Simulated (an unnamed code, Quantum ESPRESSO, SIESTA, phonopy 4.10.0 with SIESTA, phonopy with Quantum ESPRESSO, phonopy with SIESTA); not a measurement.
# Sr3Os (Pm-3m): frozen phonons in the unit cell, part 2 of 3

Is this structure of Sr3Os (Pm-3m) stable at the zone centre, and do the programs agree?

Quantum ESPRESSO 7.5; DFT LDA, plane waves, GBRV ultrasoft pseudopotentials (first level; the others are named where they enter).

So far, highest optical zone-centre mode (no LO-TO term) (cm⁻¹): step 5 (force constants by phonopy, Quantum ESPRESSO LDA (own cell)) 162.

The structure was built from a prototype and need not be the compound's stable phase.

## (7) Forces on displaced atoms, SIESTA LDA DZP (own cell)

Level of this step: DFT LDA, numerical atomic orbitals (DZP), PseudoDojo norm-conserving pseudopotentials converted to PSML (SIESTA).

Input file forces.py:

```python
import os
import numpy as np
from ase.io import read, write
from ase.units import Rydberg
from ase.calculators.siesta import Siesta
from ase.calculators.siesta.parameters import Species
from glob import glob

def calculator(label):
    return Siesta(label='siesta', directory=label, command='mpirun -n 4 siesta < PREFIX.fdf > PREFIX.out', xc='PW92', basis_set='DZP',
                  energy_shift=0.02 * Rydberg, mesh_cutoff=800 * Rydberg, spin='non-polarized', pseudo_path=os.path.abspath('pseudo'), symlink_pseudos=True,
                  species=[Species(symbol=e, basis_set='DZP', pseudopotential=e + '.psml') for e in ['Os', 'Sr']],
                  fdf_arguments={'kgrid.MonkhorstPack': ['10 0 0 0.0', '0 10 0 0.0', '0 0 10 0.0'], 'SCF.DM.Tolerance': 1e-6, 'MaxSCFIterations': 200, 'SCF.MustConverge': True,
                                 'ElectronicTemperature': '0.1 eV', 'SCF.Mixer.Weight': 0.2, 'SCF.Mixer.History': 8, 'Diag.ParallelOverK': True,
                                 'Grid.CellSampling': ['0.5 0.5 0.0', '0.5 0.0 0.5', '0.0 0.5 0.5']})

forces = []
for name in sorted(glob('POSCAR-*')):
    atoms = read(name, format='vasp')
    atoms.calc = calculator(name.replace('POSCAR', 'disp'))
    forces.append(atoms.get_forces())
    print(name, 'energy', round(atoms.get_potential_energy(), 6), 'eV  largest force', round(float(abs(forces[-1]).max()), 5), 'eV/A', flush=True)
np.save('forces.npy', np.array(forces))
```

Input file POSCAR:

```
Os Sr
 1.0000000000000000
     5.3340104000000013    0.0000000000000000    0.0000000000000000
     0.0000000000000000    5.3340104000000013    0.0000000000000000
     0.0000000000000000    0.0000000000000000    5.3340104000000013
 Os  Sr 
   1   3
Direct
  0.0000000000000000  0.0000000000000000  0.0000000000000000
  0.0000000000000000  0.5000000000000000  0.5000000000000000
  0.5000000000000000  0.0000000000000000  0.5000000000000000
  0.5000000000000000  0.5000000000000000  0.0000000000000000
```

Input file displace.py:

```python
import phonopy
from phonopy.interface.calculator import read_crystal_structure, write_supercells_with_displacements

cell, info = read_crystal_structure('POSCAR', interface_mode='vasp')
ph = phonopy.Phonopy(cell, supercell_matrix=[1, 1, 1], primitive_matrix='P')
ph.generate_displacements(distance=0.02)
write_supercells_with_displacements('vasp', ph.supercell, ph.supercells_with_displacements)
ph.save('phonopy_disp.yaml')
print(len(ph.supercells_with_displacements), 'displaced supercells of', len(ph.supercell), 'atoms')
```

Started as:

```console
$ python displace.py
$ python forces.py
```

What it wrote:

```text
POSCAR-001 energy -5538.68405 eV  largest force 0.01043 eV/A
POSCAR-002 energy -5538.683112 eV  largest force 0.10079 eV/A
```

Numbers from this step:

| Item | Value |
| --- | --- |
| net force left over, by displaced cell | 4.10e-4, 1.00e-4 eV/Å |

The largest force components lie between 0.010 and 0.10 eV/Å.

## (8) From forces to phonons, SIESTA LDA DZP (own cell)

Input file phonons.py:

```python
import numpy as np
import phonopy

ph = phonopy.load('phonopy_disp.yaml', produce_fc=False, is_nac=False)
f = np.load('forces.npy')
ph.forces = f - f.mean(axis=1, keepdims=True)
ph.produce_force_constants()
ph.symmetrize_force_constants()
ph.run_qpoints([[0, 0, 0]])
print('THz', np.round(ph.qpoints.frequencies[0], 3))
ph.set_irreps([0, 0, 0], degeneracy_tolerance=0.05)
ph.show_irreps()
```

Started as:

```console
$ python phonons.py
```

What it wrote:

```text
THz [-0.    -0.    -0.     1.052  1.052  1.052  2.382  2.382  2.382  5.509
  5.509  5.509]

-------------------------------
  Irreducible representations
-------------------------------
q-point: [0. 0. 0.]
Point group: m-3m
Point group at q-point: m-3m

Original rotation matrices:

     1         2         3         4         5         6
 --------  --------  --------  --------  --------  --------
  1  0  0  -1  0  0   0 -1  0   0  1  0  -1  0  0   1  0  0
  0  1  0   0 -1  0   1  0  0  -1  0  0   0 -1  0   0  1  0
  0  0  1   0  0 -1   0  0  1   0  0 -1   0  0  1   0  0 -1

     7         8         9        10        11        12
 --------  --------  --------  --------  --------  --------
  0  1  0   0 -1  0   1  0  0  -1  0  0   0 -1  0   0  1  0
 -1  0  0   1  0  0   0 -1  0   0  1  0  -1  0  0   1  0  0
  0  0  1   0  0 -1   0  0 -1   0  0  1   0  0 -1   0  0  1

    13        14        15        16        17        18
 --------  --------  --------  --------  --------  --------
 -1  0  0   1  0  0   0  1  0   0 -1  0   0  0  1   0  0 -1
  0  1  0   0 -1  0   1  0  0  -1  0  0   1  0  0  -1  0  0
  0  0 -1   0  0  1   0  0 -1   0  0  1   0  1  0   0 -1  0

    19        20        21        22        23        24
 --------  --------  --------  --------  --------  --------
  0  0  1   0  0 -1   0  0  1   0  0 -1   0  0  1   0  0 -1
  0 -1  0   0  1  0  -1  0  0   1  0  0   0  1  0   0 -1  0
  1  0  0  -1  0  0   0 -1  0   0  1  0  -1  0  0   1  0  0

    25        26        27        28        29        30
 --------  --------  --------  --------  --------  --------
  0  0 -1   0  0  1   0  0 -1   0  0  1   0  0 -1   0  0  1
  1  0  0  -1  0  0   0 -1  0   0  1  0  -1  0  0   1  0  0
  0 -1  0   0  1  0  -1  0  0   1  0  0   0  1  0   0 -1  0

    31        32        33        34        35        36
 --------  --------  --------  --------  --------  --------
  0  0 -1   0  0  1   0  1  0   0 -1  0   1  0  0  -1  0  0
[...]
37        38        39        40        41        42
 --------  --------  --------  --------  --------  --------
[...]
43        44        45        46        47        48
 --------  --------  --------  --------  --------  --------
[...]
Transformation matrix:

 1.000  0.000  0.000
 0.000  1.000  0.000
 0.000  0.000  1.000

Rotation matrices after transformation matrix:

     E         i        C4        S4       C4^2       sgh
 --------  --------  --------  --------  --------  --------
[...]
C4        S4       C4^2       sgh       C2        sgd
 --------  --------  --------  --------  --------  --------
[...]
C4^2       sgh       C2        sgd       C3        S6
 --------  --------  --------  --------  --------  --------
[...]
C2        sgd       C3        S6        C4        S4
 --------  --------  --------  --------  --------  --------
[...]
C3        S6        C2        sgd       C3        S6
 --------  --------  --------  --------  --------  --------
[...]
C4        S4        C3        S6        C4        S4
 --------  --------  --------  --------  --------  --------
[...]
0  1  0   0 -1  0   0  0  1   0  0 -1   0  0  1   0  0 -1
  1  0  0  -1  0  0   1  0  0  -1  0  0   0 -1  0   0  1  0

    C3        S6        C2        sgd       C3        S6
 --------  --------  --------  --------  --------  --------
  0 -1  0   0  1  0  -1  0  0   1  0  0   0 -1  0   0  1  0
  0  0  1   0  0 -1   0  0  1   0  0 -1   0  0 -1   0  0  1
 -1  0  0   1  0  0   0  1  0   0 -1  0   1  0  0  -1  0  0

    C2        sgd       C3        S6        C4        S4
 --------  --------  --------  --------  --------  --------
 -1  0  0   1  0  0   0  1  0   0 -1  0   1  0  0  -1  0  0
  0  0 -1   0  0  1   0  0 -1   0  0  1   0  0 -1   0  0  1
  0 -1  0   0  1  0  -1  0  0   1  0  0   0  1  0   0 -1  0

Character table:

  1 (  -0.000): T1u
    ( 3,   0.0) ( 3, 180.0) ( 1,   0.0) ( 1, 180.0) ( 1, 180.0) ( 1,   0.0)
    ( 1,   0.0) ( 1, 180.0) ( 1, 180.0) ( 1,   0.0) ( 1, 180.0) ( 1,   0.0)
    ( 1, 180.0) ( 1,   0.0) ( 1, 180.0) ( 1,   0.0) ( 0,   0.0) ( 0,   0.0)
    ( 1, 180.0) ( 1,   0.0) ( 0,   0.0) ( 0,   0.0) ( 1,   0.0) ( 1, 180.0)
    ( 0,   0.0) ( 0,   0.0) ( 1, 180.0) ( 1,   0.0) ( 0,   0.0) ( 0,   0.0)
    ( 1,   0.0) ( 1, 180.0) ( 0,   0.0) ( 0,   0.0) ( 1,   0.0) ( 1, 180.0)
    ( 0,   0.0) ( 0,   0.0) ( 1, 180.0) ( 1,   0.0) ( 0,   0.0) ( 0,   0.0)
    ( 1, 180.0) ( 1,   0.0) ( 0,   0.0) ( 0,   0.0) ( 1,   0.0) ( 1, 180.0)

  4 (   1.052): T1u
    ( 3,   0.0) ( 3, 180.0) ( 1,   0.0) ( 1, 180.0) ( 1, 180.0) ( 1,   0.0)
    ( 1,   0.0) ( 1, 180.0) ( 1, 180.0) ( 1,   0.0) ( 1, 180.0) ( 1,   0.0)
    ( 1, 180.0) ( 1,   0.0) ( 1, 180.0) ( 1,   0.0) ( 0,   0.0) ( 0,   0.0)
    ( 1, 180.0) ( 1,   0.0) ( 0,   0.0) ( 0,   0.0) ( 1,   0.0) ( 1, 180.0)
    ( 0,   0.0) ( 0,   0.0) ( 1, 180.0) ( 1,   0.0) ( 0,   0.0) ( 0,   0.0)
    ( 1,   0.0) ( 1, 180.0) ( 0,   0.0) ( 0,   0.0) ( 1,   0.0) ( 1, 180.0)
    ( 0,   0.0) ( 0,   0.0) ( 1, 180.0) ( 1,   0.0) ( 0,   0.0) ( 0,   0.0)
    ( 1, 180.0) ( 1,   0.0) ( 0,   0.0) ( 0,   0.0) ( 1,   0.0) ( 1, 180.0)

  7 (   2.382): T2u
[...]
10 (   5.509): T1u
    ( 3,   0.0) ( 3, 180.0) ( 1,   0.0) ( 1, 180.0) ( 1, 180.0) ( 1,   0.0)
    ( 1,   0.0) ( 1, 180.0) ( 1, 180.0) ( 1,   0.0) ( 1, 180.0) ( 1,   0.0)
    ( 1, 180.0) ( 1,   0.0) ( 1, 180.0) ( 1,   0.0) ( 0,   0.0) ( 0,   0.0)
    ( 1, 180.0) ( 1,   0.0) ( 0,   0.0) ( 0,   0.0) ( 1,   0.0) ( 1, 180.0)
    ( 0,   0.0) ( 0,   0.0) ( 1, 180.0) ( 1,   0.0) ( 0,   0.0) ( 0,   0.0)
    ( 1,   0.0) ( 1, 180.0) ( 0,   0.0) ( 0,   0.0) ( 1,   0.0) ( 1, 180.0)
    ( 0,   0.0) ( 0,   0.0) ( 1, 180.0) ( 1,   0.0) ( 0,   0.0) ( 0,   0.0)
    ( 1, 180.0) ( 1,   0.0) ( 0,   0.0) ( 0,   0.0) ( 1,   0.0) ( 1, 180.0)
```

Numbers from this step:

| Item | Value |
| --- | --- |
| highest optical zone-centre mode (no LO-TO term) | 183.8 cm⁻¹ |
| lowest optical zone-centre mode | 35.07 cm⁻¹ |

No LO-TO term; unit eigenvectors of the mass-weighted matrix. The modes at Γ (shares of kinetic energy by element, %):

```tsv
mode	frequency (cm⁻¹)	symmetry	Os %	Sr %
1	0.0	T1u	42	58
2	0.0	T1u	42	58
3	0.0	T1u	42	58
4	35.1	T1u	58	42
5	35.1	T1u	58	42
6	35.1	T1u	58	42
7	79.4	T2u	0	100
8	79.4	T2u	0	100
9	79.4	T2u	0	100
10	183.8	T1u	0	100
11	183.8	T1u	0	100
12	183.8	T1u	0	100
```

Displacements in mode 4 (35.1 cm⁻¹), the largest set to 1:
```
Os1  0.00  1.00  0.85
Sr2  0.00 -0.70 -0.59
Sr3  0.00 -0.77 -0.59
Sr4  0.00 -0.70 -0.65
```

Displacements in mode 7 (79.4 cm⁻¹), the largest set to 1:
```
Os1  0.00  0.00  0.00
Sr2  0.00  0.93  1.00
Sr3  0.90  0.00 -1.00
Sr4 -0.90 -0.93  0.00
```

The highest optical mode goes from 162 cm⁻¹ in the first level to 184 cm⁻¹, in a cell 37.2 % larger.

## (9) The two compared: Quantum ESPRESSO LDA GBRV ultrasoft 40 (own cell) and SIESTA LDA DZP (own cell)

Both runs label their modes, so like is set beside like.

The SIESTA run has an energy shift of 0.02 Ry.

Numbers from this step:

* root-mean-square difference: 14 cm⁻¹
* largest difference: 21.39 cm⁻¹

Optical modes, paired by symmetry label. Frequencies side by side, by row:

```tsv
q (reciprocal lattice)	mode	Quantum ESPRESSO LDA GBRV ultrasoft 40 (own cell) (cm⁻¹)	SIESTA LDA DZP (own cell) (cm⁻¹)
0 0 0	4	43.47	35.07
0 0 0	5	43.47	35.07
0 0 0	6	43.47	35.07
0 0 0	7	71.68	79.44
0 0 0	8	71.68	79.44
0 0 0	9	71.68	79.44
0 0 0	10	162.4	183.8
0 0 0	11	162.4	183.8
0 0 0	12	162.4	183.8
```

The largest difference on the solved modes is 21.4 cm⁻¹, 13 % of the first level's highest frequency, on a mode that goes from 162 to 184 cm⁻¹. With one functional a miss of this size is no scatter between programs: it points to the atomic-orbital basis or the pseudopotentials of the second run.

## (10) The level's own cell, SIESTA LDA SZP

A level has its own equilibrium cell, which is sought here; levels that aren't relaxed below take the first one's cell. Strictly confined atomic orbitals (SZP) keep the basis small; forces then carry an error of the basis and a ripple from the real-space grid.

This step: DFT LDA, numerical atomic orbitals (SZP), PseudoDojo norm-conserving pseudopotentials converted to PSML (SIESTA 5.4.2).

Input file relax.py:

```python
import os
import numpy as np
from ase.io import read, write
from ase.units import Rydberg
from ase.calculators.siesta import Siesta
from ase.calculators.siesta.parameters import Species
from ase.constraints import FixSymmetry
from ase.optimize import BFGS
from ase.filters import FrechetCellFilter

def calculator(label):
    return Siesta(label='siesta', directory=label, command='mpirun -n 4 siesta < PREFIX.fdf > PREFIX.out', xc='PW92', basis_set='SZP',
                  energy_shift=0.005 * Rydberg, mesh_cutoff=800 * Rydberg, spin='non-polarized', pseudo_path=os.path.abspath('pseudo'), symlink_pseudos=True,
                  species=[Species(symbol=e, basis_set='SZP', pseudopotential=e + '.psml') for e in ['Os', 'Sr']],
                  fdf_arguments={'kgrid.MonkhorstPack': ['10 0 0 0.0', '0 10 0 0.0', '0 0 10 0.0'], 'SCF.DM.Tolerance': 1e-6, 'MaxSCFIterations': 200, 'SCF.MustConverge': True,
                                 'ElectronicTemperature': '0.1 eV', 'SCF.Mixer.Weight': 0.2, 'SCF.Mixer.History': 8, 'Diag.ParallelOverK': True,
                                 'Grid.CellSampling': ['0.5 0.5 0.0', '0.5 0.0 0.5', '0.0 0.5 0.5']})

atoms = read('POSCAR')
atoms.set_constraint(FixSymmetry(atoms, symprec=1e-3))
atoms.calc = calculator('relax')
opt = BFGS(FrechetCellFilter(atoms), trajectory='relax.traj')
if not opt.run(fmax=0.002, steps=80):
    raise RuntimeError('relaxation not converged')
print('cell', atoms.cell.cellpar().round(4), 'volume per atom', round(atoms.get_volume() / len(atoms), 4))
```

Input file POSCAR:

```
Os Sr
 1.0000000000000000
     4.8002393999999962    0.0000000000000000    0.0000000000000000
     0.0000000000000000    4.8002393999999962    0.0000000000000000
     0.0000000000000000    0.0000000000000000    4.8002393999999962
 Os  Sr 
   1   3
Direct
  0.0000000000000000  0.0000000000000000  0.0000000000000000
  0.0000000000000000  0.5000000000000000  0.5000000000000000
  0.5000000000000000  0.0000000000000000  0.5000000000000000
  0.5000000000000000  0.5000000000000000  0.0000000000000000
```

Started as:

```console
$ python relax.py
```

What it wrote:

```text
[clock times left out]
Step          Energy          fmax
BFGS:    0    -5539.324379        4.443625
BFGS:    1    -5540.099562        3.710826
BFGS:    2    -5541.730316        1.825712
BFGS:    3    -5542.386709        0.503312
BFGS:    4    -5542.451763        0.093678
BFGS:    5    -5542.454238        0.005797
BFGS:    6    -5542.454245        0.000111
cell [ 5.5062  5.5062  5.5062 90.     90.     90.    ] volume per atom 41.7357
```

Step by step:

```tsv
step	energy less that of the first step (eV)	volume (Å³)
1	0.0000	110.61
2	-0.7752	116.00
3	-2.4059	134.78
4	-3.0623	155.85
5	-3.1274	164.71
6	-3.1299	166.80
7	-3.1299	166.94
```

```tsv
cell as run	before	after	change
a (Å)	4.800	5.506	+14.7 %
b (Å)	4.800	5.506	+14.7 %
c (Å)	4.800	5.506	+14.7 %
volume (Å³/atom)	27.65	41.74	+50.9 %
```

The relaxed structure:

```cif
data_structure
_symmetry_space_group_name_H-M 'P 1'
_symmetry_Int_Tables_number 1
_cell_length_a 5.5062
_cell_length_b 5.5062
_cell_length_c 5.5062
_cell_angle_alpha 90.000
_cell_angle_beta 90.000
_cell_angle_gamma 90.000
_cell_volume 166.94
loop_
_atom_site_label
_atom_site_type_symbol
_atom_site_fract_x
_atom_site_fract_y
_atom_site_fract_z
_atom_site_occupancy
Os1 Os 0.00000 0.00000 0.00000 1
Sr2 Sr 0.00000 0.50000 0.50000 1
Sr3 Sr 0.50000 0.00000 0.50000 1
Sr4 Sr 0.50000 0.50000 0.00000 1
```

Numbers from this step:

```yaml
volume_per_atom: 41.74 Å³
```

Its volume is 50.9 % above that of the first level, more than one functional should allow: the basis or the potentials of one of the two are at fault.

## (11) Forces on displaced atoms, SIESTA LDA SZP (own cell)

forces.py, as its differences from that of step 7:

```diff
@@ -9,5 +9,5 @@
 def calculator(label):
-    return Siesta(label='siesta', directory=label, command='mpirun -n 4 siesta < PREFIX.fdf > PREFIX.out', xc='PW92', basis_set='DZP',
-                  energy_shift=0.02 * Rydberg, mesh_cutoff=800 * Rydberg, spin='non-polarized', pseudo_path=os.path.abspath('pseudo'), symlink_pseudos=True,
-                  species=[Species(symbol=e, basis_set='DZP', pseudopotential=e + '.psml') for e in ['Os', 'Sr']],
+    return Siesta(label='siesta', directory=label, command='mpirun -n 4 siesta < PREFIX.fdf > PREFIX.out', xc='PW92', basis_set='SZP',
+                  energy_shift=0.005 * Rydberg, mesh_cutoff=800 * Rydberg, spin='non-polarized', pseudo_path=os.path.abspath('pseudo'), symlink_pseudos=True,
+                  species=[Species(symbol=e, basis_set='SZP', pseudopotential=e + '.psml') for e in ['Os', 'Sr']],
                   fdf_arguments={'kgrid.MonkhorstPack': ['10 0 0 0.0', '0 10 0 0.0', '0 0 10 0.0'], 'SCF.DM.Tolerance': 1e-6, 'MaxSCFIterations': 200, 'SCF.MustConverge': True,
```

Input file POSCAR:

```
Os Sr
 1.0000000000000000
     5.5062496999999970    0.0000000000000000    0.0000000000000000
     0.0000000000000000    5.5062496999999970    0.0000000000000000
     0.0000000000000000    0.0000000000000000    5.5062496999999970
 Os  Sr 
   1   3
Direct
  0.0000000000000000  0.0000000000000000  0.0000000000000000
  0.0000000000000000  0.5000000000000000  0.5000000000000000
  0.5000000000000000  0.0000000000000000  0.5000000000000000
  0.5000000000000000  0.5000000000000000  0.0000000000000000
```

displace.py is that of step 7.

Started as:

```console
$ python displace.py
$ python forces.py
```

What it wrote:

```text
POSCAR-001 energy -5542.245722 eV  largest force 0.00924 eV/A
POSCAR-002 energy -5542.245155 eV  largest force 0.07295 eV/A
```

Numbers from this step:

```yaml
net_force_left_over_by_displaced_cell: 2.20e-4, 1.00e-5 eV/Å
```

The largest force components lie between 0.0092 and 0.073 eV/Å.

(Part 2 of 3 ends here.)

[Host names and launcher messages were left out of these logs when they were recorded.]

[Logs are printed without paths, hosts, clocks, repeated set-up lines and the standing remarks that a program may print on its own settings, such as how far it seeks lower states.]

[Hosts, paths, dates, database ids (printed as entryN), source tags and the programs' standing remarks are cut or masked in the printed files.]
